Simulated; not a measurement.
**Cs2MgHgF6 (Mg on 50 % of the Hg sites, one arrangement): unfolded bands**

Aim: the bands of Cs2MgHgF6 (Mg on 50 % of the Hg sites, one arrangement) unfolded onto the small cell's zone, to see what the second element does to them. Spin–orbit coupling is left out of the bands unless a step names it.

Method: DFT, PBE, plane-wave PAW, default files, scalar-relativistic, in the first sound run; inputs show where later runs differ.

The structure was built from a prototype and need not be the compound's stable phase.

**1. Starting point**

It takes space group P4/mmm (No. 123, tetragonal). The conventional cell has a = 6.238 Å, b = 6.238 Å, c = 4.411 Å, α = 90.00°, β = 90.00°, γ = 90.00°. Nearest to Hg lie 6 F at 2.21 to 2.39 Å. Mg has 6 F at 2.02 to 2.21 Å nearest. Cs has 12 F at 3.12 Å nearest. F has 1 Mg at 2.02 Å and 1 Hg at 2.39 Å and 4 Cs at 3.12 Å nearest. Nearest to F lie 2 Hg at 2.21 Å and 4 Cs at 3.12 Å. F has 2 Mg at 2.21 Å and 4 Cs at 3.12 Å nearest. It derives from CsHgF3. How the cell was made: substitutional alloy; site: Hg; solute: Mg; fraction 0.5; sites picked by the rule 'random', which a small cell need not show; lattice typed at the start. Farther neighbours and most contacts between anions are not listed.

**2. Unfolding onto the small cell**

The supercell folds the bands of 4 small cells together. Projecting each state on the small cell's wave vectors undoes that and gives the initial-state part of what angle-resolved photoemission maps, without matrix elements.

Input file input.yaml:

```yaml
crystal:
  lattice:
    - [4.4111535, -4.4111535, -4.4111535]
    - [-4.4111535, 4.4111535, -4.4111535]
    - [4.4111535, 4.4111535, 4.4111535]
  atoms:
    - { symbol: Hg, position: [0.5, 0.5, 0.5] }
    - { symbol: Mg, position: [0.0, 0.0, 0.5] }
    - { symbol: Mg, position: [0.0, 0.5, 0.0] }
    - { symbol: Hg, position: [0.5, 0.0, 0.0] }
    - { symbol: Cs, position: [0.5, 0.5, 0.0] }
    - { symbol: Cs, position: [0.0, 0.0, 0.0] }
    - { symbol: Cs, position: [0.0, 0.5, 0.5] }
    - { symbol: Cs, position: [0.5, 0.0, 0.5] }
    - { symbol: F, position: [0.7705245227, 0.7705245227, 0.5] }
    - { symbol: F, position: [0.2294754773, 0.2294754773, 0.5] }
    - { symbol: F, position: [0.2294754773, 0.7294754773, 0.0] }
    - { symbol: F, position: [0.7705245227, 0.2705245227, 0.0] }
    - { symbol: F, position: [0.5, 0.25, 0.25] }
    - { symbol: F, position: [0.0, 0.75, 0.25] }
    - { symbol: F, position: [0.0, 0.25, 0.75] }
    - { symbol: F, position: [0.5, 0.75, 0.75] }
    - { symbol: F, position: [0.2294754773, 0.5, 0.2294754773] }
    - { symbol: F, position: [0.7705245227, 0.0, 0.2705245227] }
    - { symbol: F, position: [0.7705245227, 0.5, 0.7705245227] }
    - { symbol: F, position: [0.2294754773, 0.0, 0.7294754773] }
kpoints:
  mp_grid: { grid: [4, 4, 4] }
scf:
  occupations: { method: fermi_dirac, width: 0.02 }
  n_extra_bands: 18
hamiltonian:
  xc: pbe
  pseudopotentials: { kind: paw }
output:
  forces: true
  stress: true
  efg: { contact_densities: true }
  dos:
    projected:
      site_lists:
        Hg1: [0, 3]
        Mg2: [1, 2]
        Cs5: [4, 5, 6, 7]
        F9: [8, 9, 10, 11, 16, 17, 18, 19]
        F13: [12, 15]
        F14: [13, 14]
    de: 0.05
    e_range: [-30, 12]
    method: { smearing: { sigma: 0.1, scheme: gaussian } }
  eigenstates:
    kpoints:
      - [0.0, 0.0, 0.0]
      - [-0.08333333, 0.08333333, 0.08333333]
      - [-0.16666667, 0.16666667, 0.16666667]
      - [-0.25, 0.25, 0.25]
      - [-0.33333333, 0.33333333, 0.33333333]
      - [-0.41666667, 0.41666667, 0.41666667]
      # [... 32 more points ...]
      - [-0.16666667, -0.16666667, 0.16666667]
      - [-0.08333333, -0.08333333, 0.08333333]
    e_range: [-7.0, 6.0]
    unfold: { supercell_matrix: [[1, -1, -1], [-1, 1, -1], [1, 1, 1]] }
```

The run is started by

```
dft run input.yaml --threads 8 --pin off --max-ram 12288MiB --backend cpu --events-out ev --progress --plain --runs-dir out
```

Numbers of over 12 decimals in the logs are rounded to 6 here.

The log of the run:

```text
scf.n_extra_bands = 18 over 90 filled bands (N_el = 180.0): the run solves 108 bands
Cs, Hg: output.efg is read without spin–orbit coupling, which moves field gradients at and beside such atoms by some per cent and up to a factor of two; PAW files take it under magnetization.noncollinear and magnetization.spin_orbit
Engine: dft, x86_64-unknown-linux-gnu
Pseudopotentials: kind: paw
Pseudopotential: Hg, paw, valence charge 20, recommended cutoff 420 eV (normal), Hg.paw
Pseudopotential: Mg, paw, valence charge 10, recommended cutoff 420 eV (normal), Mg.paw
Pseudopotential: Cs, paw, valence charge 9, recommended cutoff 420 eV (normal), Cs.paw
Pseudopotential: F, paw, valence charge 7, recommended cutoff 420 eV (normal), F.paw
Functional definition: PBE
  parameter kappa = 0.804
  parameter beta = 0.066725
  exchange = pbe_x(kappa = kappa, mu = beta*pi^2/3)
  correlation = pbe_c(beta = beta)
Crystal: 20 atoms, lattice volume = 343.334 Å³
Basis set: ecut = 420 eV, 6699 PW (Γ), exchange–correlation on 108×108×108 points (8 copies of the dense FFT grid, shifted against one another)
Bands: 108, of which v1, the nominal top of the filled ones, is band 90 counted from 1 (89 counted from 0)
Symmetry: 32 space group operations
Space group: P4/mmm (ITA 123), of the structure as read, at distance tolerance 7.0e-5 Å
k-points: 13 of 64
Non-local potential: Hg, projectors of the file, l = 0: 3, l = 1: 2, l = 2: 2, l = 3: 1
Non-local potential: Mg, projectors of the file, l = 0: 3, l = 1: 2, l = 2: 1
Non-local potential: Cs, projectors of the file, l = 0: 3, l = 1: 2, l = 2: 2, l = 3: 2
Non-local potential: F, projectors of the file, l = 0: 2, l = 1: 2, l = 2: 1
PAW form: soft (Blöchl's): semilocal exchange-correlation on the pseudo side does not see the compensation charge
PAW one-centre angular grid: Hg, 590 points (default); XC on 64 Gauss nodes
PAW one-centre angular grid: Mg, 110 points (default); XC on 64 Gauss nodes
PAW one-centre angular grid: Cs, 194 points (default); XC on 64 Gauss nodes
PAW one-centre angular grid: F, 110 points (default); XC on 64 Gauss nodes
Initial density: superposition of atomic densities (neutral atoms: chi_scale 0, normalization atom), corrected by the library's trained network
Initial wavefunctions: pseudopotential atomic-orbital guess
Functional: x = pbe(κ = 0.804, μ = 0.219515), c = pbe(β = 0.066725)
SCF iter   1: F=—  HF=-63876.084223 eV  |F-HF|=—  |Δ(HF+E_count)|=         —  Δρ=1.64e-3  dr2=2.12e-2  ethr=1.77e-3  ⟨swp⟩=6.1  Hψ=5358  notcnv=0  defer=47
preconditioner: auto → Resta (q_TF=auto, 2.450 Å⁻¹)  ε∞=3.7  [insulator: Δε(μ)=2.236 eV  Ē_g=14.896 eV  σ=0.020 eV  W_gap=1.00  n_scr=78 (ndim 8)  ℏωp=24.4 eV  f_vac=0.032  D(μ)=0.00/eV (n_scr^D=0)  ε∞_Penn≈3.7]
SCF iter   2: F=—  HF=-63876.081920 eV  |F-HF|=—  |Δ(HF+E_count)|=   2.30e-3  Δρ=9.27e-4  dr2=4.84e-3  ethr=1.18e-5  ⟨swp⟩=2.5  Hψ=2692  notcnv=0  defer=142
SCF iter   3: F=—  HF=-63876.081142 eV  |F-HF|=—  |Δ(HF+E_count)|=   7.77e-4  Δρ=5.26e-4  dr2=1.36e-3  ethr=2.69e-6  ⟨swp⟩=2.0  Hψ=2307  notcnv=0  defer=142
SCF iter   4: F=—  HF=-63876.080809 eV  |F-HF|=—  |Δ(HF+E_count)|=   3.34e-4  Δρ=1.61e-4  dr2=1.60e-4  ethr=7.54e-7  ⟨swp⟩=2.0  Hψ=2224  notcnv=0  defer=142
SCF iter   5: F=—  HF=-63876.080790 eV  |F-HF|=—  |Δ(HF+E_count)|=   1.86e-5  Δρ=1.18e-4  dr2=3.61e-5  ethr=8.89e-8  ⟨swp⟩=2.0  Hψ=2171  notcnv=0  defer=142
SCF iter   6: F=—  HF=-63876.080413 eV  |F-HF|=—  |Δ(HF+E_count)|=   3.77e-4  Δρ=4.23e-5  dr2=5.44e-6  ethr=2.01e-8  ⟨swp⟩=2.0  Hψ=2224  notcnv=0  defer=142
SCF iter   7: F=—  HF=-63876.080414 eV  |F-HF|=—  |Δ(HF+E_count)|=   8.93e-7  Δρ=1.03e-5  dr2=3.28e-7  ethr=3.02e-9  ⟨swp⟩=2.0  Hψ=2097  notcnv=0  defer=142
SCF iter   8: F=-63876.080414 eV  HF=-63876.080414 eV  |F-HF|=5.58e-8  |Δ(HF+E_count)|=   1.85e-7  Δρ=6.39e-6  dr2=9.70e-8  ethr=5.56e-11  ⟨swp⟩=13.2  Hψ=7370  notcnv=0
SCF 1 converged in 8 iterations: F = -63876.080414 eV  dr2 = 9.70e-8
  greatest PAW one-centre occupation: 1.000 electrons in one spin orbital (limit 2), on the Hg atom at site 3 (counted from 0), in its partial waves of l = 1
NSCF: frozen V_eff on 40 k-points
SCF converged after 8 iterations
Free energy (F): -63876.080414 eV
Harris-Foulkes:  -63876.080414 eV  (|F-HF|=5.58e-8)
Internal energy: -63876.080414 eV  (E = F + TS)
E sigma→0 (E₀):  -63876.080414 eV
Fermi energy:    5.711502 eV
--- Per-component energies (eV) ---
  E_band       = -2064.154280
  E_kinetic    = 4412.157995
  E_local      = -18695.362841  (includes V_loc(G=0)·N_el)
  E_nonlocal   = 1345.939911
  E_hartree    = 7511.617938
  E_xc         = -2158.188824
  E_vxc        = -2338.184883  (∫ρ·V_xc dr)
  E_paw        = -43147.348603  (= ΣΔE_a)
  E_vpaw       = -1811.964759  (= ΣTr[D̂ρ^β])
  E_aug_tail   = 0.026466  (compensation charges beyond the density's cutoff)
  E_ewald      = -13144.922456
  E_smearing   = -0.000000  (= −TS)
  E_closure    = -0.000000  (closes the sum)
  Σ components = -63876.080414   (vs F -63876.080414, Δ=0.00e0)
--- Forces (eV/Å), atoms counted from 1 ---
  atom   1  Hg     0.00000000    -0.00000000     0.00000000
  atom   2  Mg     0.00000000    -0.00000000    -0.00000000
  atom   3  Mg     0.00000000     0.00000000     0.00000000
  atom   4  Hg     0.00000000     0.00000000     0.00000000
  atom   5  Cs     0.00000000    -0.00000000    -0.00000000
  atom   6  Cs    -0.00000000    -0.00000000     0.00000000
  atom   7  Cs     0.00000000    -0.00000000     0.00000000
  atom   8  Cs     0.00000000    -0.00000000    -0.00000000
  atom   9  F     -0.00000000     0.00000000    -0.00108250
  atom  10  F     -0.00000000     0.00000000     0.00108250
  atom  11  F      0.00000000     0.00000000     0.00108250
  atom  12  F     -0.00000000     0.00000000    -0.00108250
  atom  13  F      0.00000000     0.00000000     0.00000000
  atom  14  F      0.00000000     0.00000000     0.00000000
  atom  15  F      0.00000000     0.00000000     0.00000000
  atom  16  F      0.00000000     0.00000000     0.00000000
  atom  17  F     -0.00108250     0.00000000    -0.00000000
  atom  18  F      0.00108250    -0.00000000    -0.00000000
  atom  19  F      0.00108250     0.00000000    -0.00000000
  atom  20  F     -0.00108250     0.00000000     0.00000000
  max |Σ_I F_I| component: 1.08e-18 eV/Å
--- Stress (GPa, compression-positive) ---
        1.514924       0.000000       0.000000
        0.000000       2.196341       0.000000
       -0.000000       0.000000       1.514924
  P = ⅓ Tr σ = 1.7421 GPa (17.421 kbar)
--- PAW observables at the nuclei: V_zz in 10²¹ V/m², potentials from the cell's mean, atoms counted from 1 ---
  atom   1  Hg V_zz =    -7.866617   η = 0.0000   by run symmetry: allowed
            electrostatic potential = -16787.230567 V   contact ρ = 14128639.624313 e/Å³
  atom   2  Mg V_zz =    +1.308612   η = 0.0000   by run symmetry: allowed
            electrostatic potential = -1103.326499 V   contact ρ = 7795.074601 e/Å³
  atom   3  Mg V_zz =    +1.308612   η = 0.0000   by run symmetry: allowed
            electrostatic potential = -1103.326499 V   contact ρ = 7795.074601 e/Å³
  atom   4  Hg V_zz =    -7.866617   η = 0.0000   by run symmetry: allowed
            electrostatic potential = -16787.230567 V   contact ρ = 14128639.624313 e/Å³
  atom   5  Cs V_zz =    +5.329606   η = 0.8806   by run symmetry: allowed
            electrostatic potential = -9376.428793 V   contact ρ = 1900601.978456 e/Å³
  atom   6  Cs V_zz =    +5.329606   η = 0.8806   by run symmetry: allowed
            electrostatic potential = -9376.428793 V   contact ρ = 1900601.978456 e/Å³
  atom   7  Cs V_zz =    +5.329606   η = 0.8806   by run symmetry: allowed
            electrostatic potential = -9376.428793 V   contact ρ = 1900601.978456 e/Å³
  atom   8  Cs V_zz =    +5.329606   η = 0.8806   by run symmetry: allowed
            electrostatic potential = -9376.428793 V   contact ρ = 1900601.978456 e/Å³
  atom   9  F  V_zz =    +8.920050   η = 0.0271   by run symmetry: allowed
            electrostatic potential = -739.776816 V   contact ρ = 3127.350633 e/Å³
  atom  10  F  V_zz =    +8.920050   η = 0.0271   by run symmetry: allowed
            electrostatic potential = -739.776816 V   contact ρ = 3127.350633 e/Å³
  atom  11  F  V_zz =    +8.920050   η = 0.0271   by run symmetry: allowed
            electrostatic potential = -739.776816 V   contact ρ = 3127.350633 e/Å³
  atom  12  F  V_zz =    +8.920050   η = 0.0271   by run symmetry: allowed
            electrostatic potential = -739.776816 V   contact ρ = 3127.350633 e/Å³
  atom  13  F  V_zz =   +15.652646   η = 0.0000   by run symmetry: allowed
            electrostatic potential = -738.711366 V   contact ρ = 3128.667064 e/Å³
  atom  14  F  V_zz =    +5.903715   η = 0.0000   by run symmetry: allowed
            electrostatic potential = -740.394776 V   contact ρ = 3126.736168 e/Å³
  atom  15  F  V_zz =    +5.903715   η = 0.0000   by run symmetry: allowed
            electrostatic potential = -740.394776 V   contact ρ = 3126.736168 e/Å³
  atom  16  F  V_zz =   +15.652646   η = 0.0000   by run symmetry: allowed
            electrostatic potential = -738.711366 V   contact ρ = 3128.667064 e/Å³
  atom  17  F  V_zz =    +8.920050   η = 0.0271   by run symmetry: allowed
            electrostatic potential = -739.776816 V   contact ρ = 3127.350633 e/Å³
  atom  18  F  V_zz =    +8.920050   η = 0.0271   by run symmetry: allowed
            electrostatic potential = -739.776816 V   contact ρ = 3127.350633 e/Å³
  atom  19  F  V_zz =    +8.920050   η = 0.0271   by run symmetry: allowed
            electrostatic potential = -739.776816 V   contact ρ = 3127.350633 e/Å³
  atom  20  F  V_zz =    +8.920050   η = 0.0271   by run symmetry: allowed
            electrostatic potential = -739.776816 V   contact ρ = 3127.350633 e/Å³
--- Band table (eV; the first three rows and the last of 13) ---
  k-point 0: bands = [... 86 lower, 3.9751, 4.0369, 4.0369, 4.5863, 6.8324, 9.1365, 12.2383, 12.2474, ... 14 higher]
  k-point 1: bands = [... 86 lower, 3.9276, 3.9859, 4.0645, 4.3893, 7.2227, 8.8287, 12.3400, 12.5460, ... 14 higher]
  k-point 2: bands = [... 86 lower, 3.9136, 3.9136, 4.0508, 4.0508, 8.0475, 8.0475, 12.3679, 12.3679, ... 14 higher]
  k-point 12: bands = [... 86 lower, 3.9773, 4.0524, 4.0524, 4.3505, 7.7099, 9.1429, 11.5561, 11.7796, ... 14 higher]
```

Wall time 15 s (8 threads of AMD EPYC 7B13 (Zen 3), shared host); peak memory 2.3 GiB; 1.7 min of CPU time.

This step gave:

```yaml
free_energy: -63876.0804 eV
fermi_energy: 5.712 eV
symmetry_operations: 32
pressure: 1.742 GPa
gap_on_the_k_mesh: 2.246 eV
zero_of_energy: valence-band maximum
share_of_occupied_states_in_no_projected_shell: 0.0055 of the occupied states in the window
```

A(k,E), total over k along the path and E. Zero: valence-band maximum.

Values in eV⁻¹, 12 rows by 16 columns, each cell a mean:
```
0.1 0.4 0.0 0.0 0.0 0.2 0.3 0.1 0.6 0.0 0.0 0.0 0.0 0.0 0.0 0.0
0.8 0.0 0.0 0.0 0.0 0.0 0.7 0.9 0.0 0.0 0.0 0.0 0.0 0.0 0.0 0.0
0.0 0.0 0.0 0.0 0.0 0.0 0.0 0.0 0.0 0.0 0.0 0.0 0.0 0.0 0.0 0.0
0.0 0.0 0.0 0.0 0.0 0.0 0.0 0.0 0.0 0.0 0.0 0.0 0.0 0.0 0.0 0.0
0.2 0.2 0.6 0.7 0.7 0.3 0.2 0.2 0.2 0.4 0.8 0.8 0.7 0.8 0.8 0.7
3.2 2.5 2.2 2.6 2.8 3.0 3.0 3.2 3.1 3.7 4.1 3.2 2.4 3.0 3.8 3.0
3.7 5.4 5.9 5.2 4.0 4.4 4.0 3.6 4.3 4.9 4.1 5.2 5.9 5.0 4.6 4.2
3.4 2.2 1.2 1.7 2.9 2.5 3.2 3.5 2.8 1.3 0.5 0.8 1.3 0.9 0.5 2.3
1.2 1.7 1.9 1.3 0.7 1.4 1.4 1.2 0.8 0.5 0.6 0.4 0.9 1.3 0.7 0.8
1.1 1.7 1.8 1.0 0.8 1.1 1.1 1.1 1.6 1.7 1.9 1.5 1.5 1.9 1.5 0.8
2.3 2.1 2.2 2.8 2.9 2.7 2.6 2.6 2.4 2.3 2.1 2.3 2.6 2.1 2.4 2.7
3.2 2.6 2.2 2.9 3.1 3.0 3.3 3.2 3.2 2.6 1.2 2.6 2.5 1.7 2.3 3.4
```
Columns: k along the path (Å⁻¹) from 0 to 5.38 (not evenly spaced); rows upwards: E (eV) from -5.58 to 3.41.

Peaks of A(k,E) at the labelled points: for each region the eleven nearest the zero at most, each over 6 % of that point's highest, and the highest may be left out; weight and spread sum the levels within three half widths or 0.3 eV, so near peaks share levels. Peaks of the spectral function, the first 40 of 43 rows:

```
point  weight on  E (eV)  A (1/eV)  weight near the peak  rms spread of levels (eV)
    Γ      total   -3.69     3.322                 0.495                          0
    Γ      total   -2.75     3.465                  1.99                      0.078
    Γ      total   -2.57     10.02                  1.99                      0.078
    Γ      total   -2.09     7.788                 1.865                      0.054
    Γ      total   -1.99     6.308                 1.865                      0.054
    Γ      total   -1.49     3.246                 1.201                      0.054
    Γ      total   -1.37     6.659                 2.827                      0.125
    Γ      total   -1.17     10.78                 2.631                      0.118
    Γ      total   -0.83     6.006                 2.445                       0.14
    Γ      total   -0.55     8.112                 2.335                      0.132
    Γ      total    2.25     5.197                 0.814                          0
    X      total   -3.95     7.385                 1.498                      0.046
    X      total   -2.77     9.933                 1.569                          0
    X      total   -1.83     10.57                 3.563                      0.126
    X      total   -1.67     8.618                 3.563                      0.126
    X      total   -1.53     7.831                  3.71                      0.127
    X      total   -1.37     11.88                 4.114                      0.167
    X      total   -1.19     2.298                 2.236                      0.133
    X      total   -1.07     2.432                 2.236                      0.133
    X      total   -0.91     1.301                 0.514                      0.093
    X      total   -0.53     6.774                 1.783                      0.141
    X      total   -0.23      2.94                 1.303                      0.139
    M      total   -4.47     3.991                   2.5                      0.203
    M      total   -4.17     3.598                     1                      0.081
    M      total   -4.01     3.504                     1                      0.081
    M      total   -2.55     6.506                   1.5                      0.106
    M      total   -2.31     3.659                   1.5                      0.106
    M      total   -1.85     10.45                   2.5                      0.052
    M      total   -1.11     11.86                     3                      0.103
    M      total   -0.85     4.234                   3.5                      0.199
    M      total   -0.65     6.791                   1.5                      0.096
    M      total    0.01     3.248                   0.5                          0
    R      total   -3.95     6.711                 1.502                      0.049
    R      total   -3.85     4.924                 1.502                      0.049
    R      total   -2.77     2.778                 0.431                          0
    R      total   -1.83     3.251                 1.437                      0.092
    R      total   -1.67     6.205                 1.437                      0.092
    R      total   -1.37     2.787                 3.886                      0.241
    R      total   -1.17     8.113                 3.764                      0.122
    R      total   -1.07     12.78                 3.764                      0.122
```

Edge weights, by row:

| state (among the solved points) | E (eV) | k1 | k2 | k3 | weight |
| --- | --- | --- | --- | --- | --- |
| valence top | 0 | 0 | 0.5 | 0.5 | 0.5 |
| valence top | 0 | 0.5 | 0.5 | 0 | 0.5 |
| conduction bottom | 2.246 | 0 | 0 | 0 | 0.814 |
| conduction bottom | 2.246 | 0.5 | 0 | 0.5 | 0.186 |

(Continued in part 2 of 3.)

[Logs are printed without paths, hosts, clocks, repeated set-up lines and the standing remarks that a program may print on its own settings, such as how far it seeks lower states.]

[Hosts, paths, dates, database ids (printed as entryN), source tags and the programs' standing remarks are cut or masked in the printed files.]

[Maps of the electrostatic potential energy from the program leave out the sawtooth potential of an applied field or a dipole correction, so their vacuum need not be flat; work functions include it.]
